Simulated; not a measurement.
# How the conductance of Zr/GaN/NbN changes with thickness, part 2 of 3

Wanted: T(E), the conductance and its decay constant for Zr/GaN/NbN. The lower electrode is Zr hcp(0001), the upper one NbN rock salt(111); the barrier is GaN wurtzite(0001) (whole bilayers). In the first transport cell, after relaxation, the nearest pair of electrode and barrier is Zr–N at 2.13 Å, along the normal, at the lower face and Nb–Ga at 2.89 Å, at a slant, at the upper one. All share a net of side 3.23 Å, which strains the lower electrode by +0.0 %, the upper one by +3.4 % and the barrier by +0.3 %, against typed lattice constants near PBE's. The first steps treat the bulk electrodes alone.

PBE DFT, plane waves, PAW files (the session's first sound run).

So far. Step 4 (Relaxing the interfaces): The largest force component on a free atom ends at 0.026 eV/Å. At one or more of this run's solves the program warned of density in the dipole ramp over its bound, where dipole, forces and levels can be off.

### Step 5. Transmission over a wide range of energy

This step: PBE DFT, plane waves, PAW files; ballistic transmission by layer matching between semi-infinite leads.

System of this step: Zr/GaN/NbN. The cell holds 34 atoms: 11 Zr, 11 N, 4 Ga and 8 Nb. Cell: a = 3.230 Å, b = 3.230 Å, c = 70.091 Å, α = 90.0°, β = 90.0°, γ = 120.0°. Regions: left electrode, 11 atoms (11 Zr); barrier, 8 atoms (4 N and 4 Ga); right electrode, 15 atoms (8 Nb and 7 N). Vacuum lies along c.

The relaxed core is set between ideal electrode layers (this cell holds 8 atomic planes between the electrodes; where that differs from the relaxed slab, whole periods were copied in or cut out without a new relaxation), which the solver continues as semi-infinite leads. A wide energy window on a coarse mesh (12×12) shows where the Fermi level lies against the barrier's bands; the projected density of states shows how far the metals' states reach in.

File input.yaml:

```yaml
crystal:
  lattice:
    - [3.23, 0.0, 0.0]
    - [-1.615, 2.7972620542, 0.0]
    - [0.0, 0.0, 70.0912478973]
  atoms:
    - { symbol: Zr, position: [0.33333333, 0.66666667, 0.0998698156] }
    - { symbol: Zr, position: [0.0, 0.0, 0.1368102076] }
    - { symbol: Zr, position: [0.33333333, 0.66666667, 0.1737505997] }
    - { symbol: Zr, position: [0.0, 0.0, 0.2106909917] }
    - { symbol: Zr, position: [0.33333333, 0.66666667, 0.2476313838] }
    - { symbol: Zr, position: [0.0, 0.0, 0.2845717758] }
    - { symbol: Zr, position: [0.33333333, 0.66666667, 0.3215121679] }
    - { symbol: Zr, position: [0.0, 0.0, 0.3584525599] }
    - { symbol: Zr, position: [0.33333333, 0.66666667, 0.395392952] }
    - { symbol: Zr, position: [0.0, 0.0, 0.432333344] }
    - { symbol: Zr, position: [0.33333333, 0.66666667, 0.4712972271] }
    - { symbol: "N", position: [0.33333333, 0.66666667, 0.5016853297] }
    - { symbol: Ga, position: [0.66666667, 0.33333333, 0.5106125965] }
    - { symbol: "N", position: [0.66666667, 0.33333333, 0.5388480866] }
    - { symbol: Ga, position: [0.33333333, 0.66666667, 0.5479990678] }
    - { symbol: "N", position: [0.33333333, 0.66666667, 0.5761954312] }
    - { symbol: Ga, position: [0.66666667, 0.33333333, 0.5853701138] }
    - { symbol: "N", position: [0.66666667, 0.33333333, 0.6135386538] }
    - { symbol: Ga, position: [0.33333333, 0.66666667, 0.623549729] }
    - { symbol: Nb, position: [0.66666667, 0.33333333, 0.6550476375] }
    - { symbol: "N", position: [0.0, 0.0, 0.6719933751] }
    - { symbol: Nb, position: [0.33333333, 0.66666667, 0.6895423604] }
    - { symbol: "N", position: [0.66666667, 0.33333333, 0.7070913458] }
    - { symbol: Nb, position: [0.0, 0.0, 0.7246403311] }
    - { symbol: "N", position: [0.33333333, 0.66666667, 0.7421893164] }
    - { symbol: Nb, position: [0.66666667, 0.33333333, 0.7597383018] }
    - { symbol: "N", position: [0.0, 0.0, 0.7772872871] }
    - { symbol: Nb, position: [0.33333333, 0.66666667, 0.7948362724] }
    - { symbol: "N", position: [0.66666667, 0.33333333, 0.8123852578] }
    - { symbol: Nb, position: [0.0, 0.0, 0.8299342431] }
    - { symbol: "N", position: [0.33333333, 0.66666667, 0.8474832284] }
    - { symbol: Nb, position: [0.66666667, 0.33333333, 0.8650322138] }
    - { symbol: "N", position: [0.0, 0.0, 0.8825811991] }
    - { symbol: Nb, position: [0.33333333, 0.66666667, 0.9001301844] }
kpoints:
  mp_grid: { grid: [12, 12, 1] }
scf:
  occupations: { method: fermi_dirac, width: 0.1 }
  max_iter: 150
hamiltonian:
  xc: pbe
output:
  transmission:
    kmesh: [12, 12]
    e_range: [-3, 3]
    de: 0.1
    leads: [[4, 6], [26, 28]]
  dos: { projected: true, e_range: [-6, 5], de: 0.05 }
  write_potential: true
  write_density: true
  volumetric_format: npy
  elf: true
```

Run with:

```bash
$ dft run input.yaml --threads 4 --pin off --max-ram 10240MiB --backend cpu --events-out ev --progress --plain --runs-dir out
```

Wall time 3.5 min (4 threads of Arm Neoverse V2, shared host); peak memory 4.4 GiB; 13 min of CPU time.

This run has no spin polarisation although its electron count is odd.

This step gave:

- free energy: -101810.6876 eV
- Fermi energy: 11.89 eV
- level to which the leads are filled: 0 eV from the Fermi level
- transmission at the Fermi level (a spin, zone mean): 0.003644
- channels of the lower lead: 0.7778
- channels of the upper lead: 1.847
- potential step in the lower lead: 68.6 meV
- potential step in the upper lead: 28.2 meV

One spin. Transmission, zone mean against energy, zero at the Fermi level:

| energy (eV) | transmission, zone mean |
| --- | --- |
| -3.00 | 0.00644 |
| -2.80 | 0.0273 |
| -2.70 | 0.0603 |
| -2.60 | 0.0106 |
| -2.40 | 0.0272 |
| -2.20 | 0.0315 |
| -2.00 | 0.00591 |
| -1.80 | 3.5e-4 |
| -1.60 | 1.4e-4 |
| -1.30 | 3.0e-4 |
| -1.10 | 4.2e-4 |
| -0.90 | 6.4e-4 |
| -0.70 | 9.3e-4 |
| -0.50 | 0.00721 |
| -0.30 | 0.00760 |
| -0.10 | 0.00568 |
| 0.00 | 0.00364 |
| 0.10 | 0.00238 |
| 0.30 | 0.00188 |
| 0.50 | 0.00248 |
| 0.70 | 0.00473 |
| 0.90 | 0.00778 |
| 1.10 | 0.00273 |
| 1.30 | 0.0219 |
| 1.60 | 0.00506 |
| 1.80 | 0.00291 |
| 2.00 | 0.00117 |
| 2.20 | 0.00159 |
| 2.40 | 0.00305 |
| 2.60 | 0.0113 |
| 2.80 | 0.00157 |
| 2.90 | 0.0139 |
| 3.00 | 0.00484 |

One spin. Open channels, zone mean against energy, zero at the Fermi level:

| energy (eV) | lower lead | upper lead |
| --- | --- | --- |
| -3.00 | 0.549 | 0.403 |
| -2.80 | 0.833 | 0.646 |
| -2.70 | 0.792 | 0.646 |
| -2.50 | 1.06 | 0.729 |
| -2.40 | 0.875 | 0.729 |
| -2.20 | 0.708 | 0.938 |
| -2.00 | 0.785 | 0.951 |
| -1.90 | 0.785 | 1.08 |
| -1.70 | 0.576 | 1.24 |
| -1.50 | 0.743 | 1.33 |
| -1.40 | 0.757 | 1.33 |
| -1.20 | 0.951 | 1.38 |
| -1.10 | 0.993 | 1.46 |
| -0.90 | 1.52 | 1.54 |
| -0.70 | 1.44 | 1.71 |
| -0.60 | 1.44 | 1.79 |
| -0.40 | 0.646 | 1.79 |
| -0.20 | 0.354 | 1.88 |
| -0.10 | 0.625 | 1.83 |
| 0.00 | 0.778 | 1.85 |
| 0.10 | 1 | 2.06 |
| 0.20 | 1.25 | 1.89 |
| 0.40 | 1.10 | 1.89 |
| 0.60 | 1.26 | 2.47 |
| 0.70 | 1.37 | 2.51 |
| 0.90 | 1.24 | 2.66 |
| 1.10 | 1.06 | 2.93 |
| 1.20 | 1.06 | 2.68 |
| 1.40 | 1.43 | 3.01 |
| 1.50 | 1.24 | 3.03 |
| 1.70 | 1.19 | 2.99 |
| 1.90 | 1.03 | 3.10 |
| 2.00 | 0.993 | 3.02 |
| 2.20 | 1.09 | 2.72 |
| 2.40 | 1.17 | 2.31 |
| 2.50 | 1.17 | 1.66 |
| 2.70 | 1.09 | 1.18 |
| 2.80 | 1.01 | 1.16 |
| 3.00 | 1.05 | 1.29 |

Transmission over k1 and k2. At 0.0000 eV from the Fermi level.

Ten even steps from '0' (0.00 × 1e-2) to '9' (4.65 × 1e-2):
```
000000000000
000000000000
000000000000
000029200000
000095590000
000025052000
000009559000
000000292000
000000000000
000000000000
000000000000
000000000000
```
Columns: k1 (b1) from -0.5 to 0.417; rows upwards: k2 (b2) from -0.5 to 0.417.

Open channels of the lower lead over k1 and k2. At 0.0000 eV from the Fermi level.

Ten even steps from '_' (0.00) to '@' (2.00):
```
________________@@@@@@@@
@@______________@@@@@@@@
@@________________@@@@@@
@@______@@@@@@______@@@@
________@@@@@@@@________
________@@@@__@@@@______
__________@@@@@@@@______
@@@@@@______@@@@@@______
@@@@@@@@________________
@@@@@@@@@@______________
__@@@@@@@@______________
____@@@@@@______@@@@@@__
```
Columns: k1 (b1) from -0.5 to 0.417; rows upwards: k2 (b2) from -0.5 to 0.417.

Open channels of the upper lead over k1 and k2. At 0.0000 eV from the Fermi level.

Ten even steps from '0' (1.00) to '9' (5.00):
```
002002000000
022222220050
202555520200
002555552000
022555555220
002555955520
002255555522
000025555520
200202555520
005002222222
000000020020
000200000200
```
Columns: k1 (b1) from -0.5 to 0.417; rows upwards: k2 (b2) from -0.5 to 0.417.

Projected DOS an atom over height of the atomic layer and energy from the Fermi level. Layers: Zr Zr Zr Zr Zr Zr Zr Zr Zr Zr Zr N Ga N Ga N Ga N Ga Nb N Nb N Nb N Nb N Nb N Nb N Nb N Nb; projections on atoms miss part of the total, and the computed bands can run out at the top of the range; a column is the mean of 3 neighbouring layers, the last of those left over.

Ten even steps from '_' (0.00 states/eV) to '@' (2.29 states/eV), each cell a mean:
```
%%##%%**____--==--==--%%
######++____::--::--::**
######==____::--::--::**
++------____..::..::..++
==--==--____......::..%%
######--____..::..::..@@
****++--______..__....**
======::____..........++
--====::____....__....::
******--__..::..__..__::
++++++--..::::..__....::
======--..::..__________
::----::..::____________
......----==____________
__....------____________
______....--____________
______::..::____..______
______::..::............
______....::..::::::::..
______......::----::==::
______..::..--==++==++::
________....==**%%####::
```
Columns: height of the atomic layer (Å) from 9.59 to 63.1 (not evenly spaced); rows upwards: energy from the Fermi level (eV) from -6 to 1.05.

Valence density in the ca plane at fractional y = 0.667, with atoms of Zr and N and Ga and Nb within 0.2 Å of it. It is the smooth field of the valence electrons, not physical close to the nuclei.

Values in e/Å³, 5 rows by 16 columns, each cell a mean:
```
 0  0  0  0  0  0  0  0  0  1  0  0  0  1  1  0
 0  0  0  0  0  0  0  0  0  0  0  1  0  0  0  0
 0  6  1  2  1  0  3  5  0  0  0  3  1  0  1  2
 0 14  3  3  1  0  6 10  0  0  0  4  2  0  1  3
 0  1  0  1  0  0  1  1  0  0  0  1  1  0  0  1
```
Columns run along c (16.0 Å, from fractional 0.53 to 0.75 of the cell), rows up along a (3.2 Å). Atoms in or near the plane, at fractional coordinates: Ga at (0.55, 0.33), N at (0.58, 0.33), Ga at (0.62, 0.33), Nb at (0.69, 0.33), N at (0.74, 0.33).

ELF in the ca plane at fractional y = 0.667, with atoms of Zr and N and Ga and Nb within 0.2 Å of it. It is the smooth field of the valence electrons, not physical close to the nuclei.

Values, 5 rows by 16 columns, each cell a mean:
```
0.41 0.55 0.11 0.16 0.20 0.31 0.58 0.22 0.22 0.27 0.48 0.22 0.45 0.29 0.28 0.19
0.31 0.39 0.17 0.42 0.29 0.23 0.43 0.26 0.27 0.21 0.35 0.24 0.32 0.25 0.22 0.39
0.13 0.13 0.29 0.69 0.60 0.10 0.16 0.19 0.52 0.26 0.24 0.65 0.42 0.18 0.48 0.68
0.12 0.10 0.29 0.57 0.61 0.09 0.13 0.16 0.59 0.33 0.27 0.58 0.49 0.17 0.56 0.54
0.21 0.26 0.23 0.63 0.43 0.16 0.29 0.25 0.35 0.18 0.28 0.42 0.28 0.22 0.28 0.59
```
Columns run along c (16.0 Å, from fractional 0.53 to 0.75 of the cell), rows up along a (3.2 Å). Atoms in or near the plane, at fractional coordinates: Ga at (0.55, 0.33), N at (0.58, 0.33), Ga at (0.62, 0.33), Nb at (0.69, 0.33), N at (0.74, 0.33).

Electrostatic potential energy in the ca plane at fractional y = 0.667, with atoms of Zr and N and Ga and Nb within 0.2 Å of it. With pseudopotentials it is smooth inside the atoms' cores, unlike the true potential.

Ten even steps from '0' (-57 eV) to '9' (14 eV), each cell a mean:
```
99999999998778999999999999888999999999998889
99999999998778999999999999888999999999998889
99988789999888999987889999989999998899999999
99863358999999999753368987799999876789977899
99720016999999998610037841389999766678611699
99720016999999998510037830289999766668611599
99852247999999999742258975699999866679866899
99987789999888999987789999999999988899999999
```
Columns run along c (16.0 Å, from fractional 0.37 to 0.60 of the cell; values clipped at the 3rd and 97th percentile), rows up along a (3.2 Å). Atoms in or near the plane, at fractional coordinates: Zr at (0.40, 0.33), Zr at (0.47, 0.33), N at (0.50, 0.33), Ga at (0.55, 0.33), N at (0.58, 0.33).

At the Fermi level the transmission is 0.0036, as a zone mean for one spin on this coarse mesh. At the Fermi level the layers of this cell's barrier hold from 0.012 to 0.15 states an eV and atom. In the worse lead the potential repeats within 69 meV, which the program flags as too much for a lead, so G carries that doubt.

### Step 6. Conductance on a fine mesh, atomic planes in the barrier 4, gap between the electrodes 7.64 Å

System of this step: Zr/GaN/NbN. The cell holds 30 atoms: 11 Zr, 9 N, 2 Ga and 8 Nb. Its edges and angles: a = 3.230 Å, b = 3.230 Å, c = 64.856 Å, α = 90.0°, β = 90.0°, γ = 120.0°. Regions: left electrode, 11 atoms (11 Zr); barrier, 4 atoms (2 N and 2 Ga); right electrode, 15 atoms (8 Nb and 7 N). Vacuum lies along c.

The conductance needs T(E) within ten thermal energies of the Fermi level, on steps under 1.5 kT, and a finer mesh (30×30), since the current can rest on few wavevectors.

File input.yaml:

```yaml
crystal:
  lattice:
    - [3.23, 0.0, 0.0]
    - [-1.615, 2.7972620542, 0.0]
    - [0.0, 0.0, 64.8560928378]
  atoms:
    - { symbol: Zr, position: [0.33333333, 0.66666667, 0.1079312628] }
    - { symbol: Zr, position: [0.0, 0.0, 0.1478534669] }
    - { symbol: Zr, position: [0.33333333, 0.66666667, 0.187775671] }
    - { symbol: Zr, position: [0.0, 0.0, 0.2276978752] }
    - { symbol: Zr, position: [0.33333333, 0.66666667, 0.2676200793] }
    - { symbol: Zr, position: [0.0, 0.0, 0.3075422834] }
    - { symbol: Zr, position: [0.33333333, 0.66666667, 0.3474644875] }
    - { symbol: Zr, position: [0.0, 0.0, 0.3873866917] }
    - { symbol: Zr, position: [0.33333333, 0.66666667, 0.4273088958] }
    - { symbol: Zr, position: [0.0, 0.0, 0.4672310999] }
    - { symbol: Zr, position: [0.33333333, 0.66666667, 0.5093401303] }
    - { symbol: "N", position: [0.33333333, 0.66666667, 0.5421811471] }
    - { symbol: Ga, position: [0.66666667, 0.33333333, 0.551829019] }
    - { symbol: "N", position: [0.66666667, 0.33333333, 0.5823436653] }
    - { symbol: Ga, position: [0.33333333, 0.66666667, 0.59316283] }
    - { symbol: Nb, position: [0.66666667, 0.33333333, 0.6272032358] }
    - { symbol: "N", position: [0.0, 0.0, 0.6455168258] }
    - { symbol: Nb, position: [0.33333333, 0.66666667, 0.6644823574] }
    - { symbol: "N", position: [0.66666667, 0.33333333, 0.6834478891] }
    - { symbol: Nb, position: [0.0, 0.0, 0.7024134207] }
    - { symbol: "N", position: [0.33333333, 0.66666667, 0.7213789524] }
    - { symbol: Nb, position: [0.66666667, 0.33333333, 0.740344484] }
    - { symbol: "N", position: [0.0, 0.0, 0.7593100157] }
    - { symbol: Nb, position: [0.33333333, 0.66666667, 0.7782755473] }
    - { symbol: "N", position: [0.66666667, 0.33333333, 0.797241079] }
    - { symbol: Nb, position: [0.0, 0.0, 0.8162066106] }
    - { symbol: "N", position: [0.33333333, 0.66666667, 0.8351721423] }
    - { symbol: Nb, position: [0.66666667, 0.33333333, 0.8541376739] }
    - { symbol: "N", position: [0.0, 0.0, 0.8731032056] }
    - { symbol: Nb, position: [0.33333333, 0.66666667, 0.8920687372] }
kpoints:
  mp_grid: { grid: [12, 12, 1] }
scf:
  occupations: { method: fermi_dirac, width: 0.1 }
  max_iter: 150
hamiltonian:
  xc: pbe
output:
  transmission:
    kmesh: [30, 30]
    e_range: [-0.26, 0.27]
    de: 0.0375
    leads: [[4, 6], [22, 24]]
```

The job ended after 5.4 min (4 threads; peak memory 3.2 GiB; 16 min of CPU time).

This step gave:

```
free energy                                         : -93474.8945 eV
Fermi energy                                        : 11.97 eV
transmission at the Fermi level (a spin, zone mean) : 0.04758
channels of the lower lead                          : 0.6711
channels of the upper lead                          : 1.882
potential step in the lower lead                    : 68.5 meV
ballistic conductance of the lower lead             : 5.88e14 S/m²
potential step in the upper lead                    : 28.8 meV
ballistic conductance of the upper lead             : 1.60e15 S/m²
junction conductance                                : 4.27e13 S/m²
error estimates by source, in the log's order       : 4.7, 7.2, 17.2, 99, 2.1 %
resistance-area product beyond the leads            : 0.02225 Ω um²
```

One spin. Table of transmission, zone mean by energy, zero at the Fermi level:

| energy (eV) | transmission, zone mean |
| --- | --- |
| -0.260 | 0.0822 |
| -0.223 | 0.0823 |
| -0.185 | 0.0748 |
| -0.147 | 0.0720 |
| -0.110 | 0.0651 |
| -0.072 | 0.0566 |
| -0.035 | 0.0459 |
| 0.003 | 0.0476 |
| 0.040 | 0.0498 |
| 0.077 | 0.0577 |
| 0.115 | 0.0536 |
| 0.152 | 0.0616 |
| 0.190 | 0.0745 |
| 0.228 | 0.100 |
| 0.265 | 0.107 |

One spin. Open channels, zone mean against energy, zero at the Fermi level:

| energy (eV) | lower lead | upper lead |
| --- | --- | --- |
| -0.260 | 0.443 | 1.91 |
| -0.223 | 0.463 | 1.91 |
| -0.185 | 0.45 | 1.91 |
| -0.147 | 0.527 | 1.87 |
| -0.110 | 0.533 | 1.81 |
| -0.072 | 0.607 | 1.82 |
| -0.035 | 0.667 | 1.83 |
| 0.003 | 0.671 | 1.88 |
| 0.040 | 0.74 | 1.86 |
| 0.077 | 0.847 | 1.92 |
| 0.115 | 0.947 | 1.88 |
| 0.152 | 1.07 | 1.90 |
| 0.190 | 1.19 | 1.94 |
| 0.228 | 1.3 | 1.98 |
| 0.265 | 1.33 | 2.01 |

Transmission over k1 and k2. At 0.0025 eV from the Fermi level.

Ten even steps from '_' (0.000) to '@' (0.499), each cell a mean:
```
________________##______________________==..........==______
________________________________________::--..........--..__
________________________________________==::..________::..--
__________________________________________......______......
__________________________________________..........__......
__%%________________________________________##........::....
____________________..--====--..__________________..--==..::
____________________**######**++++__________________..____..
____________________@@**----::--++%%::______________________
____________________@@**--..____::==%%--____________________
____________________==**--..______..==##::__________________
______________________**##--..____..--**%%__________________
________________________==%%==::::::--**@@__________________
__________________________..##++++++++**%%__________________
__--..--==____________________::++****++::__________________
__....--......__**________________________________________**
__......__......::________________________________________::
__......____........________________________________________
__--....________....--______________________________________
____..==..........==::______________________________________
______..--..........--______________________==______________
________..__..........____________________..--______________
```
Columns: k1 (b1) from -0.5 to 0.467; rows upwards: k2 (b2) from -0.5 to 0.467.

G = 4.3e13 S/m² (1/G = 0.0234 Ω µm²). The largest error estimate is 99 %, from the leads' potential steps. In the worse lead the potential repeats within 68 meV, which the program flags as too much for a lead, so G carries that doubt. By hand, Landauer's formula with T at one energy: G = (e²/h) ΣT / A = 3.874e-5 S × 0.0952 / 9.035 Å² = 4.1e13 S/m², with T summed over both spins. The printed value averages T over the Fermi window and is 1.0 times this.

(Part 2 of 3 ends here.)

[Logs are printed without paths, hosts, clocks, repeated set-up lines and the standing remarks that a program may print on its own settings, such as how far it seeks lower states.]

[Hosts, paths, dates, database ids (printed as entryN), source tags and the programs' standing remarks are cut or masked in the printed files.]
